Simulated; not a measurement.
# 1T-PtSe2, 1 layer, Te on Se sites (48 atoms): cheaper and dearer calculations compared, part 2 of 3

Aim: see how far forces, energy and gap of 1T-PtSe2, 1 layer, Te on Se sites (48 atoms) move when the settings change, and what each change costs. A setting counts as converged where the r.m.s. difference of forces stays under 1 % of the r.m.s. force.

Kohn-Sham DFT, PBE, PAW (set soft_2, large core), plane waves.

The cell: 16 Pt, 25 Se and 7 Te. Sampling is at Γ alone, for a cell whose shortest periodic width is 13 Å. Spin–orbit coupling is left out.

So far. Step 4 (Cutoff 300 eV): Forces differ from the reference by 21 meV/Å r.m.s., 2.5 % of their size, over a tolerance of 1 %; the energy by +84 meV/atom. The setting is coarser than the default on purpose. Step 5 (Functional PBEsol): Forces differ from the reference by 228 meV/Å r.m.s., 28 % of their size; the gap by -0.022 eV.

## (6) Cutoff 250 eV

A lower cutoff means fewer plane waves; the question is what that does to the forces. It goes from 420 to 250 eV.

This step: Kohn-Sham DFT, PBE, PAW (set soft_2, large core), plane waves.

File input.yaml:

```yaml
crystal:
  lattice:
    - [14.92, 0.0, 0.0]
    - [-7.46, 12.9211, 0.0]
    - [0.0, 0.0, 14.6]
  atoms:
    [... the 48 atom lines of step 2 ...]
kpoints:
  mp_grid: { grid: [1, 1, 1] }
hamiltonian:
  xc: pbe
  pseudopotentials: { kind: paw, core: large }
scf:
  occupations: { method: gaussian, width: 0.025 }
output:
  forces: true
  populations: true
  dos:
    method: { smearing: { sigma: 0.15 } }
    de: 0.1
    projected:
      site_lists:
        Pt: [Pt]
        Se: [Se]
        Te: [Te]
        layer_1: [0, 1, 2, 3, 4, 5, 6, 7, 8, 9, 10, 11, 12, 13, 14, 15, 16, 17, 18, 19, 20, 21, 22, 23, 24, 25, 26, 27, 28, 29, 30, 31, 32, 33, 34, 35, 36, 37, 38, 39, 40, 41, 42, 43, 44, 45, 46, 47]
  eigenvalues: true
basis:
  ecutwfc: "250 eV"
```

Command:

```bash
$ dft run input.yaml --threads 4 --pin off --max-ram 8192MiB --backend cpu --events-out ev --progress --plain --runs-dir out
```

Numbers of over 12 decimals in the logs are rounded to 6 here.

The program printed:

```text
[...]
Crystal: 48 atoms, lattice volume = 2814.629 Å³
Basis set: ecut = 250 eV, 25195 PW (Γ), exchange–correlation on 160×160×160 points (8 copies of the dense FFT grid, shifted against one another)
Bands: 288, of which v1, the nominal top of the filled ones, is band 240 counted from 1 (239 counted from 0)
Symmetry: 1 space group operations
[...]
k-points: 1
[...]
SCF iter   1: F=—  HF=-299434.859890 eV  |F-HF|=—  |Δ(HF+E_count)|=         —  Δρ=5.25e-2  dr2=8.29e1  ethr=3.10e-3  ⟨swp⟩=8.0  Hψ=1409  notcnv=0  defer=12
[...]
SCF iter  14: F=-299418.595053 eV  HF=-299418.595053 eV  |F-HF|=4.84e-8  |Δ(HF+E_count)|=   7.12e-8  Δρ=1.27e-6  dr2=6.10e-8  ethr=2.08e-11  ⟨swp⟩=15.0  Hψ=1643  notcnv=0
SCF 1 converged in 14 iterations: F = -299418.595053 eV  dr2 = 6.10e-8
[...]
SCF converged after 14 iterations
Free energy (F): -299418.595053 eV
[...]
Internal energy: -299418.595053 eV  (E = F + TS)
E sigma→0 (E₀):  -299418.595053 eV
Fermi energy:    0.975893 eV
[...]
--- Forces (eV/Å), atoms counted from 1 ---
  atom   1  Pt    -0.46808086     0.34317171     0.51803276
  atom   2  Se    -0.45822559    -0.68670167     0.45568699
  atom   3  Se     0.12094956    -1.36110578    -1.24221613
  atom   4  Pt     0.47597613    -1.07316553    -0.38310487
  atom   5  Te    -0.47058972    -0.68615944     2.91796408
  atom   6  Se    -0.39136991     0.01152261    -0.47101576
  atom   7  Pt    -0.85763862     0.87882468    -1.09293584
  atom   8  Se    -0.10960421     0.04071492    -0.10224883
  atom   9  Se    -0.30067524     0.26820986    -0.42925074
  atom  10  Pt     0.05413519     0.16136024    -0.26569490
  atom  11  Se    -0.12586042     0.03279612     0.59973671
  atom  12  Se    -0.06503622    -0.05733060    -0.03586183
  atom  13  Pt    -1.34334410    -0.80826250     0.15482460
  atom  14  Se    -0.06622976     0.10040332     0.57582743
[...]
atom  47  Se    -0.11881845     0.65960714     0.09388846
  atom  48  Se     0.55790825    -0.04527395    -0.16919277
  max |Σ_I F_I| component: 8.29e-5 eV/Å
--- Band table (eV) ---
[...]
--- Löwdin populations: 48 sites ---
  site symbol       q [e]
     0     Pt     17.3815
     1     Se      6.2720
     2     Se      6.2232
[...]
47     Se      6.1937
  spilling = 0.007766 (of n_electrons = 480.000000)
```

The job ended after 20 s (4 threads of Arm Neoverse V1, shared host; peak memory 1.5 GiB).

Forces differ from the reference by 45 meV/Å r.m.s., 5.5 % of their size, far over a tolerance of 1 %; the energy by +708 meV/atom and the gap by -0.024 eV. The setting is coarser than the default on purpose.

## (7) Other settings

Changed here: basis.ecutwfc = "18.4 Ry" and scf.occupations.method = "methfessel_paxton".

input.yaml, the sections that differ from step 6:

```yaml
scf:
  occupations: { method: methfessel_paxton, width: 0.025 }
output:
  forces: true
  populations: intrinsic
  dos:
    method: { smearing: { sigma: 0.1 } }
    de: 0.1
    projected:
      site_lists:
        Pt: [Pt]
        Se: [Se]
        Te: [Te]
        layer_1: [0, 1, 2, 3, 4, 5, 6, 7, 8, 9, 10, 11, 12, 13, 14, 15, 16, 17, 18, 19, 20, 21, 22, 23, 24, 25, 26, 27, 28, 29, 30, 31, 32, 33, 34, 35, 36, 37, 38, 39, 40, 41, 42, 43, 44, 45, 46, 47]
  eigenvalues: true
basis:
  ecutwfc: "18.4 Ry"
# crystal, kpoints, hamiltonian: as in step 6
```

The program printed:

```text
[...]
Crystal: 48 atoms, lattice volume = 2814.629 Å³
Basis set: ecut = 250.344753 eV, 25267 PW (Γ), exchange–correlation on 160×160×160 points (8 copies of the dense FFT grid, shifted against one another)
Bands: 288, of which v1, the nominal top of the filled ones, is band 240 counted from 1 (239 counted from 0)
Symmetry: 1 space group operations
[...]
k-points: 1
[...]
SCF iter   1: F=—  HF=-299435.397313 eV  |F-HF|=—  |Δ(HF+E_count)|=         —  Δρ=5.22e-2  dr2=8.16e1  ethr=3.10e-3  ⟨swp⟩=9.0  Hψ=1539  notcnv=0  defer=12
[...]
SCF iter  14: F=-299419.220209 eV  HF=-299419.220209 eV  |F-HF|=5.20e-8  |Δ(HF+E_count)|=   4.80e-8  S|Δr|=    0.00e0  Δρ=1.17e-6  dr2=5.29e-8  ethr=2.08e-11  ⟨swp⟩=15.0  Hψ=1688  notcnv=0
SCF 1 converged in 14 iterations: F = -299419.220209 eV  dr2 = 5.29e-8
[...]
SCF converged after 14 iterations
Stability not checked: this state was not tested for a lower state beside it, because cold or Methfessel-Paxton smearing, or corrected tetrahedra, fill the levels in a way that the test cannot read (fill_not_monotonic; see scf.lower_state_search)
Free energy (F): -299419.220209 eV
[...]
Internal energy: -299419.220209 eV  (E = F + TS)
E sigma→0 (E₀):  -299419.220209 eV
Fermi energy:    0.976110 eV
Step filling:    the computed levels leave a gap of 0.9697 eV = 38.8 smearing widths at the electron count; against every level under it full and every level over it empty, smearing changes F+E_penalty+E_count by +6.39e-163 meV and its σ→0 estimate by -1.20e-160 meV
[...]
--- Forces (eV/Å), atoms counted from 1 ---
  atom   1  Pt    -0.46901082     0.34401566     0.51846798
  atom   2  Se    -0.45811803    -0.68710200     0.45630289
  atom   3  Se     0.12119923    -1.36096797    -1.24290306
  atom   4  Pt     0.47687902    -1.07461776    -0.38712019
  atom   5  Te    -0.46946044    -0.68851362     2.92913788
  atom   6  Se    -0.39165171     0.01190565    -0.47153517
  atom   7  Pt    -0.85913053     0.87987475    -1.09746722
  atom   8  Se    -0.10952621     0.04065385    -0.10148384
  atom   9  Se    -0.30030309     0.26767614    -0.42944187
  atom  10  Pt     0.05389628     0.16205651    -0.26620021
  atom  11  Se    -0.12618910     0.03289316     0.60014909
  atom  12  Se    -0.06491279    -0.05734388    -0.03644286
  atom  13  Pt    -1.34552139    -0.80983729     0.15894744
  atom  14  Se    -0.06582587     0.10045915     0.57643009
[...]
atom  47  Se    -0.11879145     0.65963227     0.09418532
  atom  48  Se     0.55857562    -0.04539413    -0.17004988
  max |Σ_I F_I| component: 1.11e-4 eV/Å
--- Band table (eV) ---
[...]
--- intrinsic populations: 48 sites ---
  site symbol       q [e]
     0     Pt     17.4384
     1     Se      6.3573
     2     Se      6.3064
[...]
47     Se      6.2749
  spilling = -0.000000 (of n_electrons = 480.000000)
```

The job ended after 21 s (4 threads; peak memory 1.5 GiB; 79 s of CPU time).

Forces differ from the reference by 43 meV/Å r.m.s., 5.2 % of their size, far over a tolerance of 1 %; the energy by +695 meV/atom and the gap by -0.022 eV.

## (8) Cost against change

Differences are against the plane-wave reference (Kohn-Sham DFT, PBE, PAW (set soft_2, large core), plane waves), whose r.m.s. force component is 0.828 eV/Å. Energies are set beside the reference only for runs with its functional, potentials and electron count. Times are for 4 threads of Arm Neoverse V1, shared host. The reference's time includes grids, which some other runs skip.

| run | Δ force, r.m.s. (meV/Å) | share of r.m.s. force (%) | Δ energy (meV/atom) | Δ gap (eV) | cycles | time | host memory (GiB) |
| --- | --- | --- | --- | --- | --- | --- | --- |
| reference | - | - | - | - | 15 | 48 s | 2.7 |
| dispersion D3(BJ) | 36.1 | 4.36 | - | 0 | 15 | 41 s | 2.7 |
| cutoff 300 eV | 21.0 | 2.54 | 84.2 | -0.0041 | 14 | 25 s | 1.9 |
| functional PBEsol | 228 | 27.5 | - | -0.0223 | 15 | 38 s | 2.7 |
| cutoff 250 eV | 45.4 | 5.49 | 708 | -0.0242 | 14 | 20 s | 1.5 |
| basis.ecutwfc = "18.4 Ry" and scf.occupations.method = "methfessel_paxton" | 42.8 | 5.17 | 695 | -0.0225 | 14 | 21 s | 1.5 |

## (9) What the reference run shows

The comparisons rest on this run, so its electronic structure is set out here.

Length of the force by element:

| element | coordination | atoms | mean length of the force (eV/Å) | spread | least | most |
| --- | --- | --- | --- | --- | --- | --- |
| Pt | all | 16 | 1.10 | 0.471 | 0.277 | 1.96 |
| Se | all | 25 | 0.682 | 0.368 | 0.0971 | 1.87 |
| Te | all | 7 | 2.94 | 0.234 | 2.61 | 3.28 |

Intrinsic-atomic-orbital charges by element:

| element | coordination | atoms | mean charge (e) | spread | least | most |
| --- | --- | --- | --- | --- | --- | --- |
| Pt | all | 16 | 0.490 | 0.072 | 0.328 | 0.576 |
| Se | all | 25 | -0.320 | 0.0326 | -0.386 | -0.264 |
| Te | all | 7 | 0.022 | 0.0249 | -0.006 | 0.0633 |

Charge against the make-up of the first shell:

| Se neighbours of Pt | atoms | mean charge (e) |
| --- | --- | --- |
| 2 | 1 | 0.328 |
| 3 | 2 | 0.384 |
| 4 | 2 | 0.446 |
| 5 | 7 | 0.509 |
| 6 | 4 | 0.573 |

By region:

| region | atoms | mean length of the force (eV/Å) | net charge (e) |
| --- | --- | --- | --- |
| layer 1 | 48 | 1.15 | 0 |

States in the cell by windows of 1 eV, zero at the Fermi level; the larger projections on atomic orbitals stand beside the total:

| from (eV) | to (eV) | total | layer 1 | Pt d | Se p | Te p | Se s |
| --- | --- | --- | --- | --- | --- | --- | --- |
| -18 | -15 | 0.0 | 0.0 | 0.0 | 0.0 | 0.0 | 0.0 |
| -15 | -14 | 13.6 | 13.6 | 0.2 | 0.5 | 0.2 | 8.7 |
| -14 | -13 | 30.3 | 30.3 | 2.6 | 0.5 | 0.2 | 25.8 |
| -13 | -12 | 11.6 | 11.6 | 1.1 | 0.1 | 0.1 | 6.5 |
| -12 | -11 | 8.4 | 8.4 | 1.0 | 0.1 | 0.1 | 0.4 |
| -11 | -8 | 0.0 | 0.0 | 0.0 | 0.0 | 0.0 | 0.0 |
| -8 | -7 | 5.8 | 5.8 | 1.5 | 2.1 | 1.0 | 0.1 |
| -7 | -6 | 26.8 | 26.5 | 11.6 | 8.7 | 3.5 | 0.5 |
| -6 | -5 | 57.9 | 57.3 | 29.4 | 20.3 | 4.0 | 1.5 |
| -5 | -4 | 55.9 | 55.3 | 31.4 | 17.4 | 3.7 | 1.4 |
| -4 | -3 | 40.6 | 40.3 | 34.2 | 3.0 | 0.8 | 0.7 |
| -3 | -2 | 45.9 | 45.1 | 14.6 | 22.8 | 5.3 | 0.8 |
| -2 | -1 | 37.0 | 36.3 | 10.1 | 21.7 | 4.0 | 0.2 |
| -1 | 0 | 18.1 | 17.8 | 1.5 | 11.1 | 5.1 | 0.0 |
| 0 | 1 | 23.3 | 22.3 | 7.3 | 11.3 | 2.7 | 0.8 |
| 1 | 2 | 25.9 | 25.2 | 7.2 | 14.0 | 3.1 | 0.6 |
| 2 | 3 | 14.9 | 14.5 | 3.7 | 6.1 | 4.4 | 0.1 |
| 3 | 4 | 7.8 | 5.0 | 0.2 | 1.2 | 0.5 | 0.3 |

The curve was stored every 0.10 eV, coarse against its broadening of 0.08 eV, so these counts are rough.

The stored curve holds about 352 of the 480 electrons; the rest, give or take the few that broadening carries across the Fermi level, lie in deeper levels below its range.

The levels nearest the highest filled one (over half full), pooled over k-points and spins:

| level less the highest filled one (eV) | occupation |
| --- | --- |
| -0.376 | 2 |
| -0.366 | 2 |
| -0.311 | 2 |
| -0.251 | 2 |
| -0.0531 | 2 |
| 0 | 2 |
| 0.992 | 0 |
| 1.03 | 0 |
| 1.09 | 0 |
| 1.10 | 0 |
| 1.12 | 0 |
| 1.19 | 0 |

Planar average of the electrostatic potential energy along the normal, with the Fermi level as zero, after a running mean with a triangular window 4 Å wide at its base:

| height (Å) | potential energy (eV) |
| --- | --- |
| 0.0 | 4.75 |
| 0.4 | 4.75 |
| 0.9 | 4.75 |
| 1.2 | 4.74 |
| 1.6 | 4.74 |
| 2.0 | 4.73 |
| 2.5 | 4.72 |
| 2.9 | 4.67 |
| 3.4 | 4.49 |
| 3.6 | 4.19 |
| 4.1 | 3.24 |
| 4.5 | 1.62 |
| 5.0 | -0.61 |
| 5.4 | -3.37 |
| 5.8 | -6.18 |
| 6.1 | -7.76 |
| 6.6 | -9.54 |
| 7.0 | -10.68 |
| 7.4 | -10.88 |
| 7.9 | -10.02 |
| 8.3 | -8.45 |
| 8.6 | -7.03 |
| 9.1 | -4.33 |
| 9.5 | -1.44 |
| 9.9 | 0.99 |
| 10.4 | 2.83 |
| 10.8 | 4.00 |
| 11.1 | 4.42 |
| 11.5 | 4.66 |
| 12.0 | 4.73 |
| 12.4 | 4.75 |
| 12.8 | 4.76 |
| 13.3 | 4.75 |
| 13.6 | 4.75 |
| 14.0 | 4.75 |
| 14.5 | 4.75 |

Electrostatic potential energy in the ca plane at fractional y = 0.080, with atoms of Se and Te within 0.2 Å of it. With pseudopotentials it is smooth inside the atoms' cores, unlike the true potential.

Ten even steps from '0' (-30 eV) to '9' (6 eV), each cell a mean:
```
99999999999999863357899999999999999999999
99999999999999500003899999999999999999999
99999999999999610004899999999999999999999
99999999999999976578888899999999999999999
99999999999999999987667788999999999999999
99999999999999999887777788999999999999999
99999999999999864357889999999999999999999
99999999999998500004899999999999999999999
99999999999999500005899999999999999999999
99999999999999875578888888999999999999999
99999999999999999987666667899999999999999
99999999999999988887777777899999999999999
99999999999999742236788888999999999999999
99999999999998303302689999999999999999999
99999999999998411203789999999999999999999
99999999999999864457788889999999999999999
99999999999999999887667778999999999999999
99999999999999999887777788999999999999999
99999999999999864347889999999999999999999
99999999999999610002799999999999999999999
99999999999999710003899999999999999999999
99999999999999976567888999999999999999999
99999999999999999987677888999999999999999
99999999999999999887778888999999999999999
```
Columns run along c (14.6 Å; values clipped at the 3rd and 97th percentile), rows up along a (14.9 Å). Atoms in or near the plane, at fractional coordinates: Se at (0.41, 0.17), Te at (0.41, 0.42), Se at (0.41, 0.67), Se at (0.41, 0.92).

Valence density in the ca plane at fractional y = 0.080, with atoms of Se and Te within 0.2 Å of it. It is the smooth field of the valence electrons, not physical close to the nuclei.

Values in e/Å³, 13 rows by 16 columns, each cell a mean:
```
0.00 0.00 0.00 0.00 0.02 0.30 0.55 0.53 0.16 0.08 0.03 0.00 0.00 0.00 0.00 0.00
0.00 0.00 0.00 0.00 0.02 0.30 0.55 0.52 0.16 0.08 0.03 0.00 0.00 0.00 0.00 0.00
0.00 0.00 0.00 0.00 0.00 0.03 0.15 0.40 0.54 0.37 0.11 0.01 0.00 0.00 0.00 0.00
0.00 0.00 0.00 0.00 0.01 0.20 0.52 0.46 0.25 0.16 0.05 0.01 0.00 0.00 0.00 0.00
0.00 0.00 0.00 0.00 0.03 0.42 0.52 0.55 0.13 0.06 0.03 0.01 0.00 0.00 0.00 0.00
0.00 0.00 0.00 0.00 0.01 0.07 0.25 0.38 0.49 0.35 0.13 0.02 0.00 0.00 0.00 0.00
0.00 0.00 0.00 0.00 0.01 0.13 0.32 0.43 0.40 0.27 0.10 0.01 0.00 0.00 0.00 0.00
0.00 0.00 0.00 0.00 0.04 0.36 0.27 0.36 0.14 0.05 0.02 0.00 0.00 0.00 0.00 0.00
0.00 0.00 0.00 0.00 0.01 0.13 0.32 0.43 0.38 0.23 0.07 0.01 0.00 0.00 0.00 0.00
0.00 0.00 0.00 0.00 0.01 0.05 0.21 0.40 0.49 0.33 0.10 0.01 0.00 0.00 0.00 0.00
0.00 0.00 0.00 0.00 0.02 0.33 0.56 0.57 0.14 0.05 0.02 0.00 0.00 0.00 0.00 0.00
0.00 0.00 0.00 0.00 0.01 0.18 0.52 0.51 0.23 0.13 0.05 0.01 0.00 0.00 0.00 0.00
0.00 0.00 0.00 0.00 0.00 0.03 0.14 0.38 0.49 0.34 0.11 0.01 0.00 0.00 0.00 0.00
```
Columns run along c (14.6 Å), rows up along a (14.9 Å). Atoms in or near the plane, at fractional coordinates: Se at (0.41, 0.17), Te at (0.41, 0.42), Se at (0.41, 0.67), Se at (0.41, 0.92).

Mean intrinsic-atomic-orbital charges: Pt +0.49, Se -0.32, Te +0.02 e. The charge on Pt changes by +0.062 e for each Se neighbour that takes the place of another kind, on average. The largest share in the top eV of filled states is Se p (61 % of the projected weight), and in the lowest eV of empty states Se p (52 % of the projected weight). The potential stands 5.25 eV above the highest filled level over the upper face and 5.24 eV under the lower one, a reading of the ionisation potential at this level on the run's k-points.

(Part 2 of 3 ends here.)

[Logs are printed without paths, hosts, clocks, repeated set-up lines and the standing remarks that a program may print on its own settings, such as how far it seeks lower states.]

[Hosts, paths, dates, database ids (printed as entryN), source tags and the programs' standing remarks are cut or masked in the printed files.]
